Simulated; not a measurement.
# InP (honeycomb monolayer): band gap by G0W0 on PBEsol, part 2 of 2

How far does one-shot GW move the PBEsol gap of InP (honeycomb monolayer)?

PBEsol, then G0W0 on it, plane waves, PAW. Known limits of the many-body steps: finite bands, screening cutoff and k mesh; no spin-orbit coupling in G0W0; d shells not analysed; screening cutoff under 40 eV in some runs.

So far. Step 2 (The PBEsol band structure): Over mesh and path the gap is 1.164 eV, from k = (0.333, 0.333, 0.000) to k = Γ. The least direct gap found is 1.341 eV, at k = Γ. The program's warnings for this run: xc potential rough in thin density. Step 3 (One-shot GW): Over 6 of 7 irreducible mesh points the G0W0 gap is 2.260 eV, from k = (0.333, 0.333, 0.000) to k = Γ. The PBEsol gap of this run on the mesh is 1.164 eV.

In doubt: masses and optical values from hybrid runs of this build are listed as unsure (in some of the runs), which bears on the screening that GW takes from such a start.

### 4. Spin-orbit coupling in PBEsol

This run has two-component orbitals with spin-orbit coupling.

This step: DFT, PBEsol with spin-orbit coupling, plane waves, PAW; PAW set soft_1.

Contents of input.yaml:

```yaml
crystal:
  lattice:
    - [4.1722798442, 0.0, 0.0]
    - [-2.0861399221, 3.6133003367, 0.0]
    - [0.0, 0.0, 24.2]
  atoms:
    - { symbol: In, position: [0.3333333333, 0.6666666667, 0.4901038385] }
    - { symbol: P, position: [0.6666666667, 0.3333333333, 0.5098961615] }
  periodic: [true, true, false]
kpoints:
  mp_grid: { grid: [6, 6, 1] }
  band_path:
    path:
      - [0, 0, 0]
      - [0.5, 0, 0]
      - [0.3333333333333, 0.3333333333333, 0]
      - [0, 0, 0]
    npoints: 10
hamiltonian:
  xc: pbesol
  pseudopotentials: { kind: paw_fr, paw: { folder: soft_1 }, xc_functional: pbe }
scf:
  occupations: { method: fermi_dirac, width: 0.02 }
  n_extra_bands: 8
magnetization:
  noncollinear: true
  spin_orbit: true
output:
  eigenvalues: true
```

Run with:

```sh
$ dft run input.yaml --threads 8 --pin off --max-ram 17510MiB --backend cpu --events-out ev --progress --plain --runs-dir out
```

Numbers of over 12 decimals in the logs are rounded to 6 here.

What it wrote:

```text
[...]
non-collinear run that drives no moment, with spin-orbit: no starting moment large enough to seed its density (crystal.atoms[].spin), no starting occupations that ask for one, no magnetisation constraint and no magnetic field, so the semilocal B_xc is pinned to zero
Crystal: 2 atoms, lattice volume = 364.832 Å³
Basis set: ecut = 420 eV, 7035 PW (Γ)
Bands: 26, of which v1, the nominal top of the filled ones, is band 18 counted from 1 (17 counted from 0)
Symmetry: 6 space group operations + 6 with time reversal
[...]
k-points: 7 of 36 (time reversal used)
Projection manifold: j_resolved (fully-relativistic pseudo-atomic orbitals)
[...]
SCF iter   1: F=—  HF=-6267.406650 eV  |F-HF|=—  |Δ(HF+E_count)|=         —  Δρ=1.58e-2  dr2=2.30e0  dr2_m=0.00e0 (ungated)  ethr=3.10e-3  |M|=0.00e0 ∫|m|=0.00e0 μB  |m|>n=0.0e0 m-floor=0.0e0 τ_xc=0.0e0  β_m=0.30  ⟨swp⟩=15.4  Hψ=1859  notcnv=0
[...]
SCF iter   9: F=-6266.774152 eV  HF=-6266.774152 eV  |F-HF|=1.13e-9  |Δ(HF+E_count)|=   4.07e-8  Δρ=9.98e-7  dr2=3.21e-9  dr2_m=0.00e0 (ungated)  ethr=5.56e-10  |M|=0.00e0 ∫|m|=0.00e0 μB  |m|>n=0.0e0 m-floor=0.0e0 τ_xc=0.0e0  ⟨swp⟩=21.0  Hψ=1305  notcnv=0
SCF 1 converged in 9 iterations: F = -6266.774152 eV  dr2 = 3.21e-9
[...]
SCF converged after 9 iterations
Magnetization: |M| = 0.0000 μB,  M = (+0.0000, +0.0000, +0.0000) μB
Absolute magnetization: 0.0000 μB (∫|m|)
  site 0: m = (+0.0000, +0.0000, +0.0000) μB, |m| = 0.0000 μB  (R = 1.01 Å)
  site 1: m = (+0.0000, +0.0000, +0.0000) μB, |m| = 0.0000 μB  (R = 1.01 Å)
Free energy (F): -6266.774152 eV
[...]
Internal energy: -6266.774152 eV  (E = F + TS)
E sigma→0 (E₀):  -6266.774152 eV
Fermi energy:    -4.626888 eV
[...]
--- Band table (eV; the first three rows and the last of 7) ---
  k-point 0: bands = [... 14 lower, -5.4562, -5.4562, -5.3417, -5.3417, -4.0512, -4.0512, -1.5578 (-1.5580°), -1.5578 (-1.5580°), ... 4 higher]
  k-point 1: bands = [... 14 lower, -6.6316, -6.5640, -5.8354, -5.8261, -2.8686, -2.8505, -1.4452 (-1.4452°), -1.4075 (-1.4075°), ... 4 higher]
  k-point 2: bands = [... 14 lower, -6.5050, -6.5029, -6.1007, -6.0756, -2.8406, -2.8237, -1.9980, -1.9904, ... 4 higher]
  k-point 6: bands = [... 14 lower, -8.2886, -8.1662, -5.2291, -5.2087, -3.0669, -3.0561, 0.2019, 0.2239, ... 4 higher]
  ° read free of the cell's end (the report's vacuum.weakly_bound_levels)
```

Run time: 9.4 s. Hardware: 8 threads of Arm Neoverse V1, shared host; peak memory 1.3 GiB.

Numbers from this step:

```
filled bands                    : 18
gap                             : 1.157 eV
valence top at                  : K
conduction bottom at            : Γ
least direct gap                : 1.290 eV
cell height                     : 24.2 Å
thickness between outer atoms   : 0.4790 Å
ionisation potential (top face) : 5.678 eV
electron affinity (top face)    : 4.521 eV
```

Over mesh and path the gap is 1.157 eV, from k = (0.333, 0.333, 0.000) to k = Γ. The least direct gap found is 1.290 eV, at k = Γ. PBEsol+SOC against PBEsol: 1.157 − 1.164 = −0.007 eV, with the same mesh, set of files (read in its fully relativistic form for the spin-orbit run) and cutoff, and both edges at the same k points.

### 5. Side by side

Each gap is the least one over the points named; times are wall times on shared hosts, not benchmarks. A G0W0 time includes the run's own self-consistent start. Rows marked * are further runs, not shown as steps, whose inputs differ from the G0W0 step on the same start in the columns given; solver thresholds can differ too.

| level | mesh | files, cutoff | bands summed, screening | points | gap (eV) | valence top | conduction bottom | least direct gap (eV) | time |
| --- | --- | --- | --- | --- | --- | --- | --- | --- | --- |
| PBEsol | 6×6×1 | soft_1 PAW, 420 eV | - | mesh and path | 1.164 | (0.333, 0.333, 0.000) | Γ | 1.341 | 1.9 s |
| PBEsol+SOC | 6×6×1 | soft_1 PAW, 420 eV | - | mesh and path | 1.157 | (0.333, 0.333, 0.000) | Γ | 1.290 | 9.4 s |
| G0W0@PBEsol* | 6×6×1 | soft_1 PAW, 420 eV | 125, 27 eV | 6 of 7 irreducible mesh points | 2.280 | Γ | Γ | 2.280 | 13 s |
| G0W0@PBEsol* | 6×6×1 | soft_1 PAW, 420 eV | 337, 54 eV | 6 of 7 irreducible mesh points | 2.285 | (0.333, 0.333, 0.000) | Γ | 2.359 | 64 s |
| G0W0@PBEsol | 6×6×1 | soft_1 PAW, 420 eV | 716, 90 eV | 6 of 7 irreducible mesh points | 2.260 | (0.333, 0.333, 0.000) | Γ | 2.396 | 5.5 min |
| G0W0@PBEsol* | 3×3×1 | soft_1 PAW, 420 eV | 337, 54 eV | all 3 irreducible mesh points | 1.882 | (0.333, 0.333, 0.000) | Γ | 1.973 | 19 s |

### 6. Results

```json
{
  "PBEsol gap over mesh and path": "1.164 eV, from k = (0.333, 0.333, 0.000) to k = Γ",
  "G0W0@PBEsol gap over 6 of 7 irreducible mesh points": "2.260 eV, from k = (0.333, 0.333, 0.000) to k = Γ",
  "PBEsol+SOC gap over mesh and path": "1.157 eV",
  "GW settings": "6×6×1 mesh, 707 empty bands, screening to 90 eV, PAW set soft_1 files",
  "known limits": "finite bands, screening cutoff and k mesh; no spin-orbit coupling in G0W0; d shells not analysed; screening cutoff under 40 eV in some runs"
}
```

In words: Over 6 of 7 irreducible mesh points the G0W0 gap is 2.260 eV, from k = (0.333, 0.333, 0.000) to k = Γ. The PBEsol gap of this run on the mesh is 1.164 eV. The two states that bound the G0W0 gap lie that far apart at the start, so the correction of the gap is 2.260 − 1.164 = +1.096 eV. The valence state moves by −5.817 − (−5.216) = −0.601 eV and the conduction state by −3.557 − (−4.053) = +0.496 eV, on the run's own scale; how far single levels stand from their limit in bands is not shown. Both edges that PBEsol shows over mesh and path lie at k points where levels were corrected. Levels at other points were not corrected, so a lower G0W0 gap elsewhere in the zone is not ruled out. From 125 bands and 27 eV to 716 bands and 90 eV the gap moves by 2.260 − 2.280 = −0.020 eV (rung by rung 2.280, 2.285, 2.260 eV); bands and screening cutoff rise together, so their parts are not told apart. The states that bound the gap change along the series, so no limit is drawn and it is not known. With the 3×3×1 mesh in place of the 6×6×1 mesh and all else as in the G0W0@PBEsol row with 337 bands, the gap differs by 1.882 − 2.285 = −0.403 eV, and that of the start by 1.140 − 1.164 = −0.024 eV. G0W0 on other starts in this series, not shown as steps and not all at these settings: 3.006 eV on HSE06 (6×6×1, soft_1 PAW, 337 bands, 54 eV). PBEsol+SOC against PBEsol: 1.157 − 1.164 = −0.007 eV, with the same mesh, set of files (read in its fully relativistic form for the spin-orbit run) and cutoff, and both edges at the same k points. What spin-orbit coupling does to the G0W0 levels was not computed, so no sum with the G0W0 gap is formed. The G0W0 runs are scalar-relativistic. One-shot GW is known to converge slowly in bands for compounds with shallow d shells. The cell holds In; the filling of the d shell and its place against the gap were not analysed here. G0W0 is shown with one set of atomic data (soft_1 PAW), so the error from the files is not known here. A screening cutoff under 40 eV is crude: G0W0@PBEsol with 125 bands at 27 eV. Failed or unusable runs on PBEsol in this series, left out of the table: G0W0@PBEsol (6×6×1 mesh, soft_1 PAW files, 420 eV, 1299 empty bands) reached its time limit after 25 min.

[Paths, hosts, dates, memory and timing lines, banners, echoed tables and standing remarks are left out of the program output.]

[Logs are printed without paths, hosts, clocks, repeated set-up lines and the standing remarks that a program may print on its own settings, such as how far it seeks lower states.]

[Runs of the session that timed out or met a known fault of the program may be left out.]

[Cells called generated may have been cut or substituted from an entry of the Crystallography Open Database or the Materials Project.]

[Hosts, paths, dates, database ids (printed as entryN), source tags and the programs' standing remarks are cut or masked in the printed files.]
